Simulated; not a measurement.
**How many bands does the GW gap of SnS (puckered layers in the stacking of the orthorhombic crystal) need?**

Aim: see how the G0W0 gap of SnS (puckered layers in the stacking of the orthorhombic crystal) on PBE moves with empty bands and screening cutoff, and what each rung costs.

Calculated with an electronic-structure code; G0W0 on PBE, plane waves, PAW.

### 1. The structure

The cell holds 8 atoms: 4 Sn and 4 S. Its edges and angles: a = 4.277 Å, b = 4.028 Å, c = 40.100 Å, α = 90.0°, β = 90.0°, γ = 90.0°. Regions: layer 1, 4 atoms (2 Sn and 2 S); layer 2, 4 atoms (2 Sn and 2 S). Vacuum lies along c.

The structure was relaxed with PBE-D3(BJ). The runs that relaxed it are not among those shown. The default PAW set here is soft_2. Its files were made with PBE. The Coulomb interaction is cut off across the vacuum.

### 2. 554 empty bands, screening to 50 eV

G0W0 replaces the xc potential by the self-energy, built once from these orbitals. Only a window of levels is corrected, while the sums run over the empty bands that the input names.

input.yaml reads:

```yaml
crystal:
  lattice:
    - [4.2770633389, 0.0, 0.0]
    - [0.0, 4.027955396, 0.0]
    - [0.0, 0.0, 40.1]
  atoms:
    - { symbol: Sn, position: [0.1001419708, 0.25, 0.394526042] }
    - { symbol: Sn, position: [0.6049063369, 0.75, 0.4670840176] }
    - { symbol: S, position: [0.5171980031, 0.75, 0.4024525329] }
    - { symbol: S, position: [0.0182043658, 0.25, 0.4589668621] }
    - { symbol: Sn, position: [0.8998580292, 0.75, 0.605473958] }
    - { symbol: Sn, position: [0.3950936631, 0.25, 0.5329159824] }
    - { symbol: S, position: [0.4828019969, 0.25, 0.5975474671] }
    - { symbol: S, position: [0.9817956342, 0.75, 0.5410331379] }
  periodic: [true, true, false]
kpoints:
  mp_grid: { grid: [6, 6, 1] }
hamiltonian:
  xc: pbe
scf:
  occupations: { method: fixed }
gw:
  n_empty_bands: 554
  ecut_chi: 50
  qp_bands: [v2, c2]
  qp_kpoints: band_edges
  screening: { model: contour_deformation }
```

Launch:

```bash
$ dft run input.yaml --threads 3 --pin off --max-ram 92160MiB --backend cuda --events-out ev --progress --plain --runs-dir out --devices 1 --max-vram 13GiB  # rebuilt from the run's record
```

Numbers of over 12 decimals in the logs are rounded to 6 here.

The log of the run:

```text
GPUs: using 1 of 1 available (devices: 1).
Engine: dft, x86_64-unknown-linux-gnu
Pseudopotentials: kind: paw
Pseudopotential: Sn, paw, valence charge 14, recommended cutoff 420 eV (normal), Sn.paw
Pseudopotential: S, paw, valence charge 6, recommended cutoff 420 eV (normal), S.paw
Functional definition: PBE
  parameter kappa = 0.804
  parameter beta = 0.066725
  exchange = pbe_x(kappa = kappa, mu = beta*pi^2/3)
  correlation = pbe_c(beta = beta)
device memory: the entry about to start is reckoned to put 4.9 GiB on a device that reports 40.9 GiB free (of which the cap on the GPU budget leaves the run 13.0 GiB)
GPU FFT provider: cuFFT
GPU libraries: cuBLAS 13.8.2, cuFFT 12.4.0, cuSOLVER 12.3.4
Crystal: 8 atoms, lattice volume = 690.836 Å³
Basis set: ecut = 420 eV, 13477 PW (Γ)
Bands: 48, of which v1, the nominal top of the filled ones, is band 40 counted from 1 (39 counted from 0)
Symmetry: 4 space group operations
Space group: P21/m (ITA 11), of the structure as read, at distance tolerance 8.8e-5 Å
k-points: 16 of 36
Non-local potential: Sn, projectors of the file, l = 0: 2, l = 1: 2, l = 2: 2, l = 3: 2
Non-local potential: S, projectors of the file, l = 0: 2, l = 1: 2, l = 2: 2
PAW form: soft (Blöchl's): semilocal exchange-correlation on the pseudo side does not see the compensation charge
PAW one-centre angular grid: Sn, 590 points (default); XC on 64 Gauss nodes
PAW one-centre angular grid: S, 110 points (default); XC on 64 Gauss nodes
Initial density: superposition of atomic densities (neutral atoms: chi_scale 0, normalization atom), corrected by the library's trained network
Initial wavefunctions: pseudopotential atomic-orbital guess
GPU buffer pool allocated for 218700 grid points (all kernels)
GPU transforms: local potential and band sums: pruned to the plane-wave sphere, on 30×27×270
Functional: x = pbe(κ = 0.804, μ = 0.219515), c = pbe(β = 0.066725)
SCF iter   1: F=—  HF=-27708.529830 eV  |F-HF|=—  |Δ(HF+E_count)|=         —  Δρ=9.31e-4  dr2=1.54e-2  ethr=1.77e-3  ⟨swp⟩=7.5  Hψ=3659  notcnv=0  defer=90
preconditioner: auto → Resta (q_TF=auto, 1.905 Å⁻¹)  ε∞=1.6  [insulator: Δε(μ)=1.082 eV  Ē_g=16.135 eV  n_scr=80 (ndim 8)  ℏωp=12.6 eV  f_vac=0.690  ε∞_Penn≈1.6  vacuum switching on, ρ_ref=1.9e-2 e/Å³]
SCF iter   2: F=—  HF=-27708.529142 eV  |F-HF|=—  |Δ(HF+E_count)|=   6.88e-4  Δρ=5.44e-4  dr2=1.84e-2  ethr=1.92e-5  ⟨swp⟩=5.1  Hψ=2151  notcnv=0  defer=96
SCF iter   3: F=—  HF=-27708.527438 eV  |F-HF|=—  |Δ(HF+E_count)|=   1.70e-3  Δρ=3.22e-4  dr2=3.04e-3  ethr=1.92e-5  ⟨swp⟩=3.9  Hψ=977  notcnv=0  defer=96
SCF iter   4: F=—  HF=-27708.527438 eV  |F-HF|=—  |Δ(HF+E_count)|=   3.70e-7  Δρ=1.50e-4  dr2=1.73e-4  ethr=3.81e-6  ⟨swp⟩=2.3  Hψ=922  notcnv=0  defer=96
SCF iter   5: F=—  HF=-27708.527583 eV  |F-HF|=—  |Δ(HF+E_count)|=   1.45e-4  Δρ=5.82e-5  dr2=2.67e-5  ethr=2.17e-7  ⟨swp⟩=3.4  Hψ=1581  notcnv=0  defer=96
SCF iter   6: F=—  HF=-27708.527599 eV  |F-HF|=—  |Δ(HF+E_count)|=   1.57e-5  Δρ=1.57e-5  dr2=1.27e-6  ethr=3.34e-8  ⟨swp⟩=2.9  Hψ=1453  notcnv=0  defer=96
SCF iter   7: F=—  HF=-27708.527600 eV  |F-HF|=—  |Δ(HF+E_count)|=   1.81e-6  Δρ=4.24e-6  dr2=1.21e-7  ethr=1.58e-9  ⟨swp⟩=3.1  Hψ=1536  notcnv=0  defer=96
SCF iter   8: F=-27708.527600 eV  HF=-27708.527600 eV  |F-HF|=1.56e-8  |Δ(HF+E_count)|=   7.26e-8  Δρ=1.49e-6  dr2=1.57e-8  ethr=1.25e-10  ⟨swp⟩=19.0  Hψ=3745  notcnv=0
SCF 1 converged in 8 iterations: F = -27708.527600 eV  dr2 = 1.57e-8
  greatest PAW one-centre occupation: 0.992 electrons in one spin orbital (limit 2), on the Sn atom at site 4 (counted from 0), in its partial waves of l = 2
device memory: the entry about to start is reckoned to put 5.8 GiB (of the 6.0 GiB reckoned in all, the device holds 0.2 GiB already) on a device that reports 48.9 GiB free (of which the cap on the GPU budget leaves the run 12.8 GiB)
NSCF: frozen V_eff on 16 k-points
the band table was solved once the SCF had ended and its energy, with any forces and stress, was formed, with the checks that follow a solve (3942 applications of the Hamiltonian). They found nothing against the state; the energy, forces and stress were not computed again (output.eigenvalues in the input reference)
device memory: the entry about to start is reckoned to put 9.5 GiB on a device that reports 47.1 GiB free (of which the cap on the GPU budget leaves the run 13.0 GiB)
NSCF: frozen V_eff on 16 k-points
G₀W₀ screening: q 1/16
[... further progress lines ...]
SCF converged after 8 iterations
Free energy (F): -27708.527600 eV
Harris-Foulkes:  -27708.527600 eV  (|F-HF|=1.56e-8)
Internal energy: -27708.527600 eV  (E = F + TS)
E sigma→0 (E₀):  -27708.527600 eV
Fermi energy:    -4.368361 eV
--- Per-component energies (eV) ---
  E_band       = -1410.105154
  E_kinetic    = 1167.105159
  E_local      = -220055.627196  (includes V_loc(G=0)·N_el)
  E_nonlocal   = -16.544158
  E_hartree    = 109826.103990
  E_xc         = -1920.469161
  E_vxc        = -734.635636  (∫ρ·V_xc dr)
  E_paw        = -18935.348229  (= ΣΔE_a)
  E_vpaw       = -1422.612925  (= ΣTr[D̂ρ^β])
  E_aug_tail   = 0.000005  (compensation charges beyond the density's cutoff)
  E_ewald      = 102226.251990
  E_smearing   = -0.000000  (= −TS)
  E_closure    = -0.000000  (closes the sum)
  Σ components = -27708.527600   (vs F -27708.527600, Δ=0.00e0)
--- Band table (eV; the first three rows and the last of 16) ---
  k-point 0: bands = [... 36 lower, -6.3135, -6.2937, -4.9188, -4.8001, -3.1795, -1.8229 (-1.8228°), -1.3713 (-1.3713°), -1.2935 (-1.2935°), ... 4 higher]
  k-point 1: bands = [... 36 lower, -6.0529, -5.7196, -4.9597, -4.8714, -2.9514, -1.9773, -1.6685 (-1.6684°), -1.1596 (-1.1596°), ... 4 higher]
  k-point 2: bands = [... 36 lower, -5.6253, -5.3828, -5.0715, -4.7180, -3.2836, -2.5858, -2.2564, -2.0120, ... 4 higher]
  k-point 15: bands = [... 36 lower, -6.3737, -6.3737, -5.8823, -5.8823, -1.3409, -1.3409, -1.3027, -1.3027, ... 4 higher]
  ° read free of the cell's end (the report's vacuum.weakly_bound_levels)
--- G₀W₀: contour deformation, 6 samples at zero and on the imaginary axis and 1 off it, 36 q-points, 554 empty bands' worth ---
  eigenvalues of the whole cell's RPA ε∞ on this k-mesh (on a slab, of 1 + 4πα/V) = 1.2571, 4.4845, 4.9174; static W/v taken at q = 0 is 0.390140
  gw.qp_kpoints: band_edges: 10 of 16 stored k-points solved, in 1 pass; an edge of the gap read off the rows below is read off those points alone
    valence top: of the k-points left out ik 6 came nearest to being solved in a further pass, in band 40 (counted from 1, as in the quasiparticle table): it holds the edge there only if its correction is more favourable than any solved in that band by at least 0.702 eV; those differ by 0.218 eV
    conduction bottom: of the k-points left out ik 6 came nearest to being solved in a further pass, in band 41 (counted from 1, as in the quasiparticle table): it holds the edge there only if its correction is more favourable than any solved in that band by at least 0.500 eV; those differ by 0.137 eV
    ik  band        ε_KS         Σx   Σc(E_QP)       V_xc       Z   E_QP_lin       E_QP  E_QP is
     0    39     -4.9188   -17.0080     1.8376   -15.0036  0.7243    -5.0863    -5.0855  root
     0    40     -4.8001   -16.9274     1.6760   -15.1197  0.7263    -4.9323    -4.9318  root
     0    41     -3.1795    -6.7654    -2.9921   -10.0942  0.7647    -2.8398    -2.8428  root
     0    42     -1.8229    -5.9669    -3.0495    -9.3720  0.7596    -1.4626    -1.4673  root
     1    39     -4.9597   -16.9193     1.8081   -14.9391  0.7243    -5.1326    -5.1318  root
     1    40     -4.8714   -16.5483     1.5008   -14.9110  0.7298    -5.0084    -5.0079  root
     1    41     -2.9514    -6.7911    -3.0859   -10.2374  0.7627    -2.5874    -2.5910  root
     1    42     -1.9773    -8.6708    -3.3652   -12.4963  0.7467    -1.5100    -1.5170  root
     2    39     -5.0715   -16.1200     1.5226   -14.3850  0.7275    -5.2852    -5.2839  root
     2    40     -4.7180   -15.9673     1.0756   -14.7728  0.7417    -4.8373    -4.8369  root
     2    41     -3.2836    -8.6103    -2.9849   -11.9739  0.7597    -2.9015    -2.9050  root
     2    42     -2.5858    -8.1450    -3.2189   -11.8165  0.7532    -2.1273    -2.1332  root
     3    39     -5.0706   -15.5882     1.2465   -14.1201  0.7336    -5.2935    -5.2922  root
     3    40     -5.0706   -15.5882     1.2465   -14.1201  0.7336    -5.2935    -5.2922  root
     3    41     -2.9088    -8.2552    -3.0659   -11.7266  0.7548    -2.4989    -2.5033  root
     3    42     -2.9088    -8.2552    -3.0659   -11.7266  0.7548    -2.4989    -2.5033  root
     4    39     -5.1551   -16.6336     1.8054   -14.6312  0.7249    -5.3532    -5.3521  root
     4    40     -4.8898   -16.6737     1.6199   -14.9093  0.7266    -5.0349    -5.0344  root
     4    41     -2.9719    -7.0437    -3.0713   -10.4924  0.7619    -2.5906    -2.5946  root
     4    42     -1.8636    -8.3581    -3.3657   -12.1912  0.7490    -1.3887    -1.3962  root
     5    39     -5.0701   -16.4680     1.6820   -14.5885  0.7260    -5.2688    -5.2677  root
     5    40     -4.8255   -16.3780     1.3440   -14.9086  0.7331    -4.9514    -4.9510  root
     5    41     -2.7554    -7.3104    -3.1493   -10.8697  0.7594    -2.3405    -2.3454  root
     5    42     -2.3303    -8.2465    -3.3186   -12.0201  0.7549    -1.8691    -1.8753  root
[...]
9    39     -5.1265   -16.0061     1.5337   -14.2610  0.7283    -5.3391    -5.3378  root
     9    40     -4.8234   -16.1998     1.2436   -14.8204  0.7352    -4.9597    -4.9592  root
     9    41     -2.6205    -8.5299    -3.1748   -12.1789  0.7571    -2.1399    -2.1463  root
     9    42     -2.3974    -7.9375    -3.2811   -11.6684  0.7548    -1.9415    -1.9475  root
    12    39     -4.8769   -15.4204     1.0941   -14.1616  0.7351    -5.0423    -5.0416  root
    12    40     -4.3684   -15.7268     0.4805   -15.2424  0.7483    -4.3722    -4.3722  root
    12    41     -2.8910    -8.8859    -2.9278   -12.2262  0.7585    -2.4742    -2.4785  root
    12    42     -2.7150    -8.7942    -2.9924   -12.2379  0.7533    -2.2581    -2.2637  root
```

Wall time 84 s (1 × NVIDIA H100 80GB HBM3 (shared by 6 runs) with 3 threads of AMD EPYC 7R13 (Zen 3), shared host); peak memory 4.1 GiB; 2.6 min of CPU time.

In the SCF lines HF is the Harris–Foulkes energy and dr2 the Hartree energy of the density residual, in eV; the loop may stop once dr2 is under the threshold and the program's other checks hold. Hψ counts applications of the Hamiltonian.

This step gave:

- bands summed: 594
- plane waves in the screening matrix: 599
- q-points in the mesh: 36
- G0W0 gap on the mesh: 1.467 eV
- k of the valence top: -0.5, 0, 0
- k of the conduction bottom: 0, 0.3333, 0
- starting gap on the mesh: 1.085 eV
- Z at the valence top: 0.7483
- Z at the conduction bottom: 0.7597
- least direct G0W0 gap on the computed points: 1.894 eV

The gap on the mesh goes from 1.08 eV to 1.47 eV, a correction of +0.38 eV. Between the two edge states, bare exchange in place of the xc potential would open the gap by 3.85 eV, and correlation takes back 3.47 eV.

### 3. 1339 empty bands, screening to 90 eV

Another rung: the empty bands reach about as high as the screening cutoff, so the two stay in balance.

input.yaml: that of step 2 with these lines changed.

```diff
@@ -21,5 +21,6 @@
   occupations: { method: fixed }
+  convergence: { dr2_threshold: 1.0e-10 }
 gw:
-  n_empty_bands: 554
-  ecut_chi: 50
+  n_empty_bands: 1339
+  ecut_chi: 90.0
   qp_bands: [v2, c2]
```

The log of the run:

```text
GPUs: using 1 of 1 available (devices: 1).
[...]
GPU FFT provider: cuFFT
GPU libraries: cuBLAS 13.8.2, cuFFT 12.4.0, cuSOLVER 12.3.4
Crystal: 8 atoms, lattice volume = 690.836 Å³
Basis set: ecut = 420 eV, 13477 PW (Γ)
Bands: 48, of which v1, the nominal top of the filled ones, is band 40 counted from 1 (39 counted from 0)
[... 1 set-up line as in the run before ...]
[...]
k-points: 16 of 36
[...]
GPU buffer pool allocated for 218700 grid points (all kernels)
[...]
SCF iter   1: F=—  HF=-27708.529830 eV  |F-HF|=—  |Δ(HF+E_count)|=         —  Δρ=9.31e-4  dr2=1.54e-2  ethr=1.77e-3  ⟨swp⟩=7.5  Hψ=3659  notcnv=0  defer=90
[...]
SCF iter  10: F=-27708.527600 eV  HF=-27708.527600 eV  |F-HF|=1.78e-10  |Δ(HF+E_count)|=   2.00e-9  Δρ=9.84e-8  dr2=9.54e-11  ethr=1.00e-12  ⟨swp⟩=20.1  Hψ=4152  notcnv=0
SCF 1 converged in 10 iterations: F = -27708.527600 eV  dr2 = 9.54e-11
[...]
NSCF: frozen V_eff on 16 k-points
[...]
WARN: eigensolver did not converge (k=15): 2 band(s) unlocked after 6 eigensolves, warm-restarted (20 sweeps on the last) at ethr=2.75e-11 eV (storage-precision floor; scheduled 1.00e-12 eV) (lowest unlocked band 1382, counted from 0; max residual 1.44e-4 eV among the unlocked bands, 1.44e-4 eV over every band; other slots of this pass that fall short are told together in one closing line; warning suppressed until the next SCF loop or pass starts)
G₀W₀ screening: q 1/16
[... further progress lines ...]
SCF converged after 10 iterations
Free energy (F): -27708.527600 eV
[...]
k-point 2: bands = [... 36 lower, -5.6253, -5.3828, -5.0715, -4.7180, -3.2837, -2.5858, -2.2564, -2.0120, ... 4 higher]
  k-point 15: bands = [... 36 lower, -6.3738, -6.3738, -5.8823, -5.8823, -1.3410, -1.3410, -1.3028, -1.3028, ... 4 higher]
  ° read free of the cell's end (the report's vacuum.weakly_bound_levels)
[...]
band pass: the eigensolver left bands unlocked in 1 slot; of largest residual, k=15: 1 band unlocked, the lowest band 1383 (counted from 1), max residual 1.44e-4 eV over all its bands; `*` marks the rows of those k-points, and any row can be off: every row's sums read bands of every k-point
  bands read: the sum over 1379 bands ends inside a degenerate multiplet in 4 slots, whose members it reads at an even weight; the widest, k=3: bands 1379 to 1380 (counted from 1) at 1/2 each
[...]
0    39     -4.9188   -17.0080     1.5613   -15.0036  0.7188    -5.3680    -5.3619  root
     0    40     -4.8001   -16.9274     1.3935   -15.1197  0.7208    -5.2194    -5.2143  root
     0    41     -3.1795    -6.7654    -3.1633   -10.0942  0.7632    -3.0133    -3.0140  root
     0    42     -1.8229    -5.9668    -3.2092    -9.3719  0.7565    -1.6255    -1.6270  root
     1    39     -4.9598   -16.9193     1.5319   -14.9391  0.7189    -5.4143    -5.4080  root
     1    40     -4.8714   -16.5483     1.2210   -14.9110  0.7246    -5.2928    -5.2877  root
     1    41     -2.9514    -6.7911    -3.2598   -10.2374  0.7611    -2.7640    -2.7649  root
     1    42     -1.9773    -8.6709    -3.5781   -12.4964  0.7437    -1.7281    -1.7299  root
[...]
12    39     -4.8770   -15.4204     0.8320   -14.1616  0.7306    -5.3089    -5.3038  root
    12    40     -4.3684   -15.7267     0.1663   -15.2424  0.7439    -4.6887    -4.6864  root
    12    41     -2.8910    -8.8859    -3.1441   -12.2262  0.7558    -2.6939    -2.6948  root
    12    42     -2.7150    -8.7942    -3.1995   -12.2379  0.7505    -2.4693    -2.4708  root
[key lines of the parts left out:]
Fermi energy:    -4.368401 eV
```

Wall time 4.2 min (1 × NVIDIA H100 80GB HBM3 (shared by 6 runs) with 3 threads); peak memory 11 GiB.

Numbers from this step:

```yaml
bands_summed: 1379
plane_waves_in_the_screening_matrix: 1335
q_points_in_the_mesh: 36
g0w0_gap_on_the_mesh: 1.592 eV
k_of_the_valence_top: -0.5, 0, 0
k_of_the_conduction_bottom: 0, 0.3333, 0
starting_gap_on_the_mesh: 1.085 eV
z_at_the_valence_top: 0.7439
z_at_the_conduction_bottom: 0.7572
least_direct_g0w0_gap_on_the_computed_points: 1.992 eV
```

Against the run with 6×6×1 mesh, 554 empty bands, screening to 50 eV, the gap moves by +0.12 eV.

### 4. Side by side

Times are wall times on 1 × NVIDIA H100 80GB HBM3 (shared by 6 runs) with 3 threads of AMD EPYC 7R13 (Zen 3), shared host, good to a factor of about two.

| mesh | files | frequency | bands summed | cutoff (eV) | start (eV) | G0W0 (eV) | time | host memory (GiB) |
| --- | --- | --- | --- | --- | --- | --- | --- | --- |
| 6×6×1 | default PAW | contour deformation | 594 | 50 | 1.085 | 1.467 | 84 s | 4.1 |
| 6×6×1 | default PAW | contour deformation | 1379 | 90 | 1.085 | 1.592 | 4.2 min | 11 |

How the two edges are built up, in eV (the quasiparticle level is the starting level plus Σx plus Σc less Vxc):

| run | edge | start | Σx | Σc | Vxc | Z | QP |
| --- | --- | --- | --- | --- | --- | --- | --- |
| 594 bands | valence top | -4.37 | -15.73 | 0.48 | -15.24 | 0.75 | -4.37 |
| 594 bands | conduction bottom | -3.28 | -8.61 | -2.98 | -11.97 | 0.76 | -2.90 |
| 1379 bands | valence top | -4.37 | -15.73 | 0.17 | -15.24 | 0.74 | -4.69 |
| 1379 bands | conduction bottom | -3.28 | -8.61 | -3.17 | -11.97 | 0.76 | -3.09 |

### 5. What came out

```
594 bands, 50 eV                    : 1.467 eV
1379 bands, 90 eV                   : 1.592 eV
estimated limit in bands and cutoff : 1.69 eV
mesh and start                      : 6×6×1, PBE
```

In words: A line in one over the bands through the two rungs gives 1.69 eV, +0.09 eV from the top rung; with two points alone it is an unchecked estimate. The rungs stand 0.22 eV (594 bands) and 0.09 eV (1379 bands) from it. From 594 to 1379 bands the gap moves by +0.12 eV while the time grows 3.0-fold. Σc changes by −0.31 eV at the valence top and −0.19 eV at the conduction bottom, so the levels themselves move more than the gap between them. The mesh in the plane is coarse for a sheet; gap and any exciton binding can still move on denser ones. The many-body steps are scalar-relativistic: spin-orbit coupling is not in them.

[Paths, hosts, dates, memory and timing lines, banners, echoed tables and standing remarks are left out of the program output.]

[Logs are printed without paths, hosts, clocks, repeated set-up lines and the standing remarks that a program may print on its own settings, such as how far it seeks lower states.]

[Runs of the session that timed out or met a known fault of the program may be left out.]

[Cells called generated may have been cut or substituted from an entry of the Crystallography Open Database or the Materials Project.]

[Hosts, paths, dates, database ids (printed as entryN), source tags and the programs' standing remarks are cut or masked in the printed files.]
